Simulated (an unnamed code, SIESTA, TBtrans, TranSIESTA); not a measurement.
# Green-function transport: 2 layers of CaO(001) between Li(100) leads (relaxed at zero bias, lead layers held), part 4 of 5

A study of how the conductance of 2 layers of CaO(001) between Li(100) leads (relaxed at zero bias, lead layers held) changes with the level of theory. The current runs along the third cell vector; the first and last atoms are layers of the leads.

SIESTA 5.4.2, the unnamed code, TranSIESTA 5.4.2 and TBtrans 5.4.2; PBE, numerical atomic orbitals (DZP), PseudoDojo norm-conserving files converted to PSML; other levels are named step by step (the session's first sound run).

So far, transmission at the Fermi level: step 3 (the same cell by plane waves) 0.0755.

**6. Transmission at zero bias, case PBE, DZP**

This step: PBE, numerical atomic orbitals (DZP), PseudoDojo norm-conserving files converted to PSML; open system by non-equilibrium Green functions (TBtrans 5.4.2).

With the Hamiltonian fixed, the transmission follows on an energy grid along the real axis; no further self-consistency is needed.

File TBT.fdf:

```
TS.Voltage 0 eV
%block TBT.k
  14 0 0 0.0
  0 14 0 0.0
  0 0 1 0.0
%endblock TBT.k
%block TBT.Contour.line
  from -1.02 eV to 1.02 eV
  delta 0.04 eV
  method mid-rule
%endblock TBT.Contour.line
TBT.T.Bulk true
TBT.DOS.Gf true
TBT.T.Eig 0
TBT.Elecs.Eta 0.0001 eV
%include DEV.fdf
```

Started as:

```bash
> OMP_NUM_THREADS=1 mpirun -n 4 tbtrans TBT.fdf > dzp.tbt0.out
```

The program printed:

```text
[set-up: chosen lines alone; mixer, timer, moment and ruler lines and repeats of a warning are left out throughout]
                           *  WELCOME TO TBtrans  *
reinit: Reading from file TBT.fdf
reinit: System Label: DEV
tbt: Number of transport k-points = 100
tbt: Electronic temperature (reference)             =  300.0000 K
tbt: No applied bias
tbt:           >> Electrodes <<
tbt: >> Left
tbt:   Chemical shift                               =    0.000000 eV
tbt:   Electronic temperature                       =  300.000000 K
tbt:   Electrode self-energy imaginary Eta          =  0.1000E-03 eV
tbt: >> Right
tbt:   Chemical shift                               =    0.000000 eV
tbt:   Electronic temperature                       =  300.000000 K
tbt:   Electrode self-energy imaginary Eta          =  0.1000E-03 eV
ts:              >> TBtrans contour <<
 Left principal cell is extending out with 64 elements:
    Atom 4 connects with atom 1
    Orbital 23 connects with orbital 5
    Hamiltonian value: |H(23,2357)|@R=2 =  0.223E-02 eV
    Overlap          :  S(23,2357)|@R=2 = -0.655E-05
 Right principal cell is extending out with 64 elements:
    Atom 1 connects with atom 4
    Orbital 5 connects with orbital 23
    Hamiltonian value: |H(5,3551)|@R=-2 =  0.223E-02 eV
    Overlap          :  S(5,3551)|@R=-2 = -0.655E-05
Region (8): [A]-device
  [ 5 -- 12 ]
  [ 1 -- 4 ]
  [ 13 -- 16 ]
Region (2): [TRI] device region
tbt: Estimated file size of DEV.TBT.nc: 2.322 MB
[...]
Currents (ensure entire Fermi function window):
Left -> Right, V [V] / I [A]:  0.00000     V /  0.00000     A
Left -> Right, V [V] / P [W]:  0.00000     V /  0.00000     W
```

This step gave:

- transmission at the Fermi level: 0.02356
- open channels of the lead: 1.229
- conductance: 0.02356 G₀
- conductance per area: 1.54e13 S/m²
- thermopower: -5.091 μV/K

One spin. The transmission by energy, zero at the Fermi level:

```
energy (eV)  transmission
     -1.000        0.0139
     -0.920        0.0143
     -0.880        0.0145
     -0.800        0.0148
     -0.720        0.0153
     -0.640        0.0159
     -0.600        0.0162
     -0.520        0.0169
     -0.440        0.0176
     -0.360        0.0185
     -0.320        0.0189
     -0.240        0.0200
     -0.160        0.0211
     -0.120        0.0217
     -0.040        0.0229
      0.000        0.0236
      0.040        0.0242
      0.120        0.0256
      0.160        0.0263
      0.240        0.0279
      0.320        0.0296
      0.360        0.0305
      0.440        0.0320
      0.520        0.0336
      0.600        0.0354
      0.640        0.0363
      0.720        0.0382
      0.800        0.0404
      0.880        0.0434
      0.920        0.0425
      1.000        0.0444
```

At the mean Fermi level; k in fractions of b1, b2. Transmission by k, the first 40 of 100 rows:

| k1 | k2 | weight | t |
| --- | --- | --- | --- |
| -0.4286 | 0 | 0.0102 | 0.001382 |
| -0.3571 | 0 | 0.0102 | 0.001093 |
| -0.2857 | 0 | 0.0102 | 0.009958 |
| -0.2143 | 0 | 0.0102 | 0.03888 |
| -0.1429 | 0 | 0.0102 | 0.1087 |
| -0.07143 | 0 | 0.0102 | 0.2177 |
| 0 | 0 | 0.005102 | 0.2781 |
| 0.5 | 0 | 0.005102 | 3.47e-5 |
| -0.4286 | 0.07143 | 0.0102 | 0.001472 |
| -0.3571 | 0.07143 | 0.0102 | 0.001154 |
| -0.2857 | 0.07143 | 0.0102 | 0.009628 |
| -0.2143 | 0.07143 | 0.0102 | 0.03523 |
| -0.1429 | 0.07143 | 0.0102 | 0.09131 |
| -0.07143 | 0.07143 | 0.0102 | 0.1729 |
| 0 | 0.07143 | 0.0102 | 0.2177 |
| 0.07143 | 0.07143 | 0.0102 | 0.1729 |
| 0.1429 | 0.07143 | 0.0102 | 0.09131 |
| 0.2143 | 0.07143 | 0.0102 | 0.03523 |
| 0.2857 | 0.07143 | 0.0102 | 0.009628 |
| 0.3571 | 0.07143 | 0.0102 | 0.001154 |
| 0.4286 | 0.07143 | 0.0102 | 0.001472 |
| 0.5 | 0.07143 | 0.0102 | 1.55e-5 |
| -0.4286 | 0.1429 | 0.0102 | 0.001547 |
| -0.3571 | 0.1429 | 0.0102 | 0.001499 |
| -0.2857 | 0.1429 | 0.0102 | 0.00888 |
| -0.2143 | 0.1429 | 0.0102 | 0.02644 |
| -0.1429 | 0.1429 | 0.0102 | 0.05631 |
| -0.07143 | 0.1429 | 0.0102 | 0.09131 |
| 0 | 0.1429 | 0.0102 | 0.1087 |
| 0.07143 | 0.1429 | 0.0102 | 0.09131 |
| 0.1429 | 0.1429 | 0.0102 | 0.05631 |
| 0.2143 | 0.1429 | 0.0102 | 0.02644 |
| 0.2857 | 0.1429 | 0.0102 | 0.00888 |
| 0.3571 | 0.1429 | 0.0102 | 0.001499 |
| 0.4286 | 0.1429 | 0.0102 | 0.001547 |
| 0.5 | 0.1429 | 0.0102 | 3.04e-4 |
| -0.4286 | 0.2143 | 0.0102 | 0.001592 |
| -0.3571 | 0.2143 | 0.0102 | 0.00281 |
| -0.2857 | 0.2143 | 0.0102 | 0.007638 |
| -0.2143 | 0.2143 | 0.0102 | 0.01612 |

Mulliken DOS an atom, one spin over height of the atomic layer and energy from the Fermi level.

Ten even steps from '0' (0.015 states/eV) to '9' (0.279 states/eV), each cell a mean:
```
670076
890098
890098
780087
780087
780087
890098
990099
990099
980089
870078
870078
860068
760067
750057
650056
640046
640046
640046
630036
630036
530035
```
Columns: height of the atomic layer (Å) from 7.69 to 17.7 (not evenly spaced); rows upwards: energy from the Fermi level (eV) from -1 to 1.

One spin. The open channels of the lead by energy, zero at the Fermi level:

```
energy (eV)  open channels of the lead
     -1.000                      0.903
     -0.960                      0.903
     -0.880                      0.903
     -0.840                      0.903
     -0.800                      0.943
     -0.720                      0.984
     -0.680                      0.984
     -0.640                      0.984
     -0.560                      0.984
     -0.520                       1.03
     -0.440                       1.03
     -0.400                       1.05
     -0.360                       1.09
     -0.280                       1.11
     -0.240                       1.15
     -0.200                       1.15
     -0.120                       1.19
     -0.080                       1.19
     -0.040                       1.23
      0.000                       1.23
      0.040                       1.23
      0.080                       1.23
      0.120                       1.23
      0.200                       1.31
      0.240                       1.31
      0.280                       1.30
      0.360                       1.26
      0.400                       1.32
      0.440                       1.28
      0.520                       1.22
      0.560                       1.22
      0.640                       1.26
      0.680                       1.18
      0.720                       1.18
      0.800                       1.24
      0.840                       1.20
      0.880                       1.20
      0.960                       1.04
      1.000                       1.04
```

One spin; device region. The density of states, device by energy, zero at the Fermi level; read off at these points:

| energy (eV) | density of states, device (states/eV) |
| --- | --- |
| -1.000 | 0.677 |
| -0.920 | 0.692 |
| -0.880 | 0.696 |
| -0.800 | 0.716 |
| -0.720 | 0.746 |
| -0.640 | 0.762 |
| -0.600 | 0.771 |
| -0.520 | 0.784 |
| -0.440 | 0.801 |
| -0.360 | 0.830 |
| -0.320 | 0.844 |
| -0.240 | 0.889 |
| -0.160 | 0.940 |
| -0.120 | 0.960 |
| -0.040 | 1.01 |
| 0.000 | 1.03 |
| 0.040 | 1.03 |
| 0.120 | 1.07 |
| 0.160 | 1.09 |
| 0.240 | 1.15 |
| 0.320 | 1.15 |
| 0.360 | 1.13 |
| 0.440 | 1.10 |
| 0.520 | 0.968 |
| 0.600 | 1.02 |
| 0.640 | 1.02 |
| 0.720 | 0.985 |
| 0.800 | 1.07 |
| 0.840 | 1.26 |
| 0.880 | 1.16 |
| 0.920 | 0.903 |
| 1.000 | 0.866 |

The conductance is 0.0236 G0. The thermopower is negative, since T(E) rises through the Fermi level. By hand: With G0 = 2e²/h = 77.48 µS, G = 0.0236 × 77.48 µS = 1.83 µS, a resistance of 548 kΩ a cell. Mott's formula S = −(π²k²T/3e) d ln T/dE has the factor 7.33 µV/K × eV at 300 K; T(−0.05 eV) = 0.02275 and T(+0.05 eV) = 0.02438 give a slope of 0.694 per eV and S ≈ -5.09 µV/K, against -5.09 from the full integral. Per area that is a resistance of 0.0648 Ω µm². The largest transmission lies at normal incidence, 0.28.

**7. Self-consistent junction, 0 V, case basis SZ**

This step: PBE, numerical atomic orbitals (SZ), PseudoDojo norm-conserving files converted to PSML; open system by non-equilibrium Green functions (TranSIESTA 5.4.2).

Changed here: basis SZ. A smaller basis is cheaper as a rule and a larger one more complete; the conductance shows what that is worth. The electrode was run again at this level first.

File DEV.fdf:

```
SystemLabel DEV
NumberOfAtoms 16
NumberOfSpecies 3
%block ChemicalSpeciesLabel
  1 3 Li
  2 8 O
  3 20 Ca
%endblock ChemicalSpeciesLabel
LatticeConstant 1.0 Ang
%block LatticeVectors
  3.440000 0.000000 0.000000
  0.000000 3.440000 0.000000
  0.000000 0.000000 25.340000
%endblock LatticeVectors
AtomicCoordinatesFormat Ang
%block AtomicCoordinatesAndAtomicSpecies
  0.000000 0.000000 0.860000 1
  1.720000 1.720000 2.580000 1
  0.000000 0.000000 4.300000 1
  1.720000 1.720000 6.020000 1
  -0.000000 0.000000 7.689416 1
  1.720000 1.720000 9.483070 1
  1.720000 1.720000 11.445445 2
  0.000000 0.000000 11.416645 3
  -0.000000 0.000000 13.894557 2
  1.720000 1.720000 13.923353 3
  -0.000000 0.000000 15.856931 1
  1.720000 1.720000 17.650584 1
  0.000000 0.000000 19.320000 1
  1.720000 1.720000 21.040000 1
  0.000000 0.000000 22.760000 1
  1.720000 1.720000 24.480000 1
%endblock AtomicCoordinatesAndAtomicSpecies
XC.Functional GGA
XC.Authors PBE
PAO.BasisSize SZ
PAO.EnergyShift 0.01 Ry
PAO.SplitNorm 0.15
Mesh.Cutoff 300 Ry
ElectronicTemperature 300 K
Spin non-polarized
MaxSCFIterations 200
SCF.MustConverge true
SCF.DM.Tolerance 0.002
SCF.H.Tolerance 0.03 eV
TS.SCF.DM.Tolerance 0.0001
TS.SCF.H.Tolerance 2.205e-04 Ry
SCF.Mixer.Method Pulay
SCF.Mixer.Weight 0.05
SCF.Mixer.History 10
WriteMullikenPop 1
PAO.Polarization.NonPerturbative true
%block kgrid.MonkhorstPack
  8 0 0 0.0
  0 8 0 0.0
  0 0 2 0.0
%endblock kgrid.MonkhorstPack
%block TS.Elecs
  Left
  Right
%endblock TS.Elecs
%block TS.Elec.Left
  HS ELEC.TSHS
  DM-init bulk
  chemical-potential Left
  semi-inf-direction -A3
  electrode-position 1
  bulk true
  Eta 0.0001 eV
  Out-of-core true
  tbt.Out-of-core false
%endblock TS.Elec.Left
%block TS.Elec.Right
  HS ELEC.TSHS
  DM-init bulk
  chemical-potential Right
  semi-inf-direction +A3
  electrode-position end -1
  bulk true
  Eta 0.0001 eV
  Out-of-core true
  tbt.Out-of-core false
%endblock TS.Elec.Right
%block TS.ChemPots
  Left
  Right
%endblock TS.ChemPots
%block TS.ChemPot.Left
  mu V/2
  contour.eq
    begin
      C-Left
      T-Left
    end
%endblock TS.ChemPot.Left
%block TS.Contour.C-Left
  part circle
  from -70.0 eV + V/2 to -10 kT + V/2
  points 40
  method g-legendre
%endblock TS.Contour.C-Left
%block TS.Contour.T-Left
  part tail
  from prev to inf
  points 10
  method g-fermi
%endblock TS.Contour.T-Left
%block TS.ChemPot.Right
  mu -V/2
  contour.eq
    begin
      C-Right
      T-Right
    end
%endblock TS.ChemPot.Right
%block TS.Contour.C-Right
  part circle
  from -70.0 eV - V/2 to -10 kT - V/2
  points 40
  method g-legendre
%endblock TS.Contour.C-Right
%block TS.Contour.T-Right
  part tail
  from prev to inf
  points 10
  method g-fermi
%endblock TS.Contour.T-Right
TS.Elecs.Neglect.Principal true
TS.Contours.Eq.Pole 2.5 eV
%block TS.Contours.nEq
  neq
%endblock TS.Contours.nEq
%block TS.Contour.nEq.neq
  part line
  from -|V|/2 - 5 kT to |V|/2 + 5 kT
  delta 0.02 eV
  method mid-rule
%endblock TS.Contour.nEq.neq
Diag.ParallelOverK true
SaveElectrostaticPotential true
DM.UseSaveDM true
SolutionMethod transiesta
TS.Voltage 0 eV
TS.SCF.dQ.Converge false
TS.Contours.nEq.Eta 0.005 eV
```

Started as:

```bash
> OMP_NUM_THREADS=1 mpirun -n 4 siesta DEV.fdf > sz.scf0.out
```

The program printed:

```text
[...]
initatomlists: Number of atoms, orbitals, and projectors:     16    42   158
siesta: k-grid: Number of k-points = 77
ts: Voltage                                         =    0.0000 Volts
Attempting to read DM, EDM from TSDE file... Failed...
Attempting to read DM from file... Failed...
InitMesh: MESH = 36 x 36 x 270 = 349920
[...]
iscf     Eharris(eV)        E_KS(eV)     FreeEng(eV)     dDmax    Ef(eV) dHmax(eV)
[...]
ts-scf:   11    -5468.874224    -5468.796156    -5468.796156  0.002873 -4.935106  0.066593
[...]
ts-scf:   13    -5468.717862    -5468.722862    -5468.722862  0.000153 -4.935106  0.001641
ts-q:    44.793    12.396    -0.604    12.396    -0.604 -0.181E-01
ts-scf:   14    -5468.720195    -5468.721584    -5468.721584  0.000040 -4.935106  0.000171
[...]
SCF Convergence by DM+H criterion
max |DM_out - DM_in|         :     0.0000404736
max |H_out - H_in|      (eV) :     0.0001706435
     Q(TS) - Q(dev)          :    -0.0180764627
SCF cycle converged after 14 iterations
Total charge                  [Q]  :     67.98192
Excess charge                [dQ]  : -1.80765E-02
siesta:         Total =   -5342.652074
siesta:         Fermi =      -4.935106
Job completed
```

The open region is not held to a fixed charge; it ends 0.018 electron under neutrality, which is small.

**8. T(E) at 0 V, case basis SZ**

This step: PBE, numerical atomic orbitals (SZ), PseudoDojo norm-conserving files converted to PSML; open system by non-equilibrium Green functions (TBtrans 5.4.2).

TBT.fdf is that of step 6.

Started as:

```bash
> OMP_NUM_THREADS=1 mpirun -n 4 tbtrans TBT.fdf > sz.tbt0.out
```

The program printed:

```text
[set-up: chosen lines alone; mixer, timer, moment and ruler lines and repeats of a warning are left out throughout]
                           *  WELCOME TO TBtrans  *
reinit: Reading from file TBT.fdf
reinit: System Label: DEV
tbt: Number of transport k-points = 100
tbt: Electronic temperature (reference)             =  300.0000 K
tbt: No applied bias
tbt:           >> Electrodes <<
tbt: >> Left
tbt:   Chemical shift                               =    0.000000 eV
tbt:   Electronic temperature                       =  300.000000 K
[...]
Overlap          :  S(8,794)|@R=2 =  0.141E-05
 Right principal cell is extending out with 4 elements:
    Atom 1 connects with atom 4
    Orbital 2 connects with orbital 8
    Hamiltonian value: |H(2,1184)|@R=-2 =  0.505E-03 eV
    Overlap          :  S(2,1184)|@R=-2 =  0.141E-05
Region (8): [A]-device
  [ 5 -- 12 ]
  [ 1 -- 4 ]
  [ 13 -- 16 ]
Region (2): [TRI] device region
tbt: Estimated file size of DEV.TBT.nc: 903.289 kB
[...]
Currents (ensure entire Fermi function window):
Left -> Right, V [V] / I [A]:  0.00000     V /  0.00000     A
Left -> Right, V [V] / P [W]:  0.00000     V /  0.00000     W
```

One spin. Table of transmission by energy, zero at the Fermi level:

energy (eV), transmission and a bar from the least value:
```
   -1.000      0.052 
   -0.920      0.055 ##
   -0.880      0.057 ##
   -0.800      0.060 ####
   -0.720      0.063 #####
   -0.640      0.066 #######
   -0.600      0.068 ########
   -0.520      0.070 #########
   -0.440      0.073 ##########
   -0.360      0.075 ############
   -0.320      0.077 ############
   -0.240      0.078 #############
   -0.160      0.081 ##############
   -0.120      0.082 ###############
   -0.040      0.084 ################
    0.000      0.085 ################
    0.040      0.088 ##################
    0.120      0.088 ##################
    0.160      0.089 ##################
    0.240      0.091 ###################
    0.320      0.093 ####################
    0.360      0.094 #####################
    0.440      0.096 ######################
    0.520      0.098 #######################
    0.600      0.100 ########################
    0.640      0.101 ########################
    0.720      0.103 #########################
    0.800      0.106 ###########################
    0.880      0.108 ############################
    0.920      0.110 #############################
    1.000      0.113 ##############################
```

The conductance is 0.0858 G0, 3.6 times that of the case PBE, DZP. Per area that is a resistance of 0.0178 Ω µm², or 16.5 fΩ m² once the contact resistance of the lead's 1.175 channels (thermal mean) is taken off.

**9. Self-consistent junction, 0 V, case basis TZP**

This step: PBE, numerical atomic orbitals (TZP), PseudoDojo norm-conserving files converted to PSML; open system by non-equilibrium Green functions (TranSIESTA 5.4.2).

Changed here: basis TZP. A smaller basis is cheaper as a rule and a larger one more complete; the conductance shows what that is worth. The electrode was run again at this level first.

Edit DEV.fdf of step 7 so:

```diff
@@ -35,3 +35,3 @@
 XC.Authors PBE
-PAO.BasisSize SZ
+PAO.BasisSize TZP
 PAO.EnergyShift 0.01 Ry
```

Started as:

```bash
> OMP_NUM_THREADS=1 mpirun -n 4 siesta DEV.fdf > tzp.scf0.out
```

The program printed:

```text
[...]
initatomlists: Number of atoms, orbitals, and projectors:     16   138   158
siesta: k-grid: Number of k-points = 77
ts: Voltage                                         =    0.0000 Volts
Attempting to read DM, EDM from TSDE file... Failed...
Attempting to read DM from file... Failed...
InitMesh: MESH = 36 x 36 x 270 = 349920
[...]
iscf     Eharris(eV)        E_KS(eV)     FreeEng(eV)     dDmax    Ef(eV) dHmax(eV)
[...]
ts-scf:   29    -5480.204597    -5480.194142    -5480.194142  0.000404 -6.093542  0.009700
[...]
ts-scf:   31    -5480.197130    -5480.183515    -5480.183515  0.000329 -6.093542  0.001385
ts-q:    43.453    11.280     0.633    11.280     0.633 -0.607E-03
ts-scf:   32    -5480.185907    -5480.184695    -5480.184695  0.000027 -6.093542  0.000414
[...]
SCF Convergence by DM+H criterion
max |DM_out - DM_in|         :     0.0000274986
max |H_out - H_in|      (eV) :     0.0004142604
     Q(TS) - Q(dev)          :    -0.0006071692
SCF cycle converged after 32 iterations
Total charge                  [Q]  :     67.99939
Excess charge                [dQ]  : -6.07169E-04
siesta:         Total =   -5358.978243
siesta:         Fermi =      -6.093542
Job completed
```

The open region is not held to a fixed charge; it ends 6.1e-4 electron under neutrality, which is small.

**10. T(E) at 0 V, case basis TZP**

This step: PBE, numerical atomic orbitals (TZP), PseudoDojo norm-conserving files converted to PSML; open system by non-equilibrium Green functions (TBtrans 5.4.2).

TBT.fdf is that of step 8.

Started as:

```bash
> OMP_NUM_THREADS=1 mpirun -n 4 tbtrans TBT.fdf > tzp.tbt0.out
```

The program printed:

```text
[set-up: chosen lines alone; mixer, timer, moment and ruler lines and repeats of a warning are left out throughout]
                           *  WELCOME TO TBtrans  *
reinit: Reading from file TBT.fdf
reinit: System Label: DEV
tbt: Number of transport k-points = 100
tbt: Electronic temperature (reference)             =  300.0000 K
tbt: No applied bias
tbt:           >> Electrodes <<
tbt: >> Left
tbt:   Chemical shift                               =    0.000000 eV
tbt:   Electronic temperature                       =  300.000000 K
[...]
Overlap          :  S(27,2778)|@R=2 = -0.655E-05
 Right principal cell is extending out with 64 elements:
    Atom 1 connects with atom 4
    Orbital 6 connects with orbital 27
    Hamiltonian value: |H(6,4143)|@R=-2 =  0.223E-02 eV
    Overlap          :  S(6,4143)|@R=-2 = -0.655E-05
Region (8): [A]-device
  [ 5 -- 12 ]
  [ 1 -- 4 ]
  [ 13 -- 16 ]
Region (2): [TRI] device region
tbt: Estimated file size of DEV.TBT.nc: 2.751 MB
[...]
Currents (ensure entire Fermi function window):
Left -> Right, V [V] / I [A]:  0.00000     V /  0.00000     A
Left -> Right, V [V] / P [W]:  0.00000     V /  0.00000     W
```

One spin. The transmission by energy, zero at the Fermi level:

```csv
energy (eV),transmission
-1.000,0.0155
-0.920,0.0158
-0.880,0.0160
-0.800,0.0164
-0.720,0.0168
-0.640,0.0174
-0.600,0.0177
-0.520,0.0184
-0.440,0.0191
-0.360,0.0199
-0.320,0.0201
-0.240,0.0213
-0.160,0.0224
-0.120,0.0230
-0.040,0.0242
0.000,0.0248
0.040,0.0254
0.120,0.0268
0.160,0.0275
0.240,0.0290
0.320,0.0307
0.360,0.0315
0.440,0.0331
0.520,0.0347
0.600,0.0366
0.640,0.0375
0.720,0.0395
0.800,0.0416
0.840,0.0477
0.880,0.0454
0.920,0.0436
1.000,0.0457
```

The conductance is 0.0248 G0, 5.3 % over that of the case PBE, DZP. The thermopower is negative, since T(E) rises through the Fermi level. Per area that is a resistance of 0.0615 Ω µm².

[end of part 4 of 5]

[Logs are printed without paths, hosts, clocks, repeated set-up lines and the standing remarks that a program may print on its own settings, such as how far it seeks lower states.]

[Hosts, paths, dates, database ids (printed as entryN), source tags and the programs' standing remarks are cut or masked in the printed files.]

[The hand estimate by Mott's formula is printed only where it lies within 25 % of the full integral.]
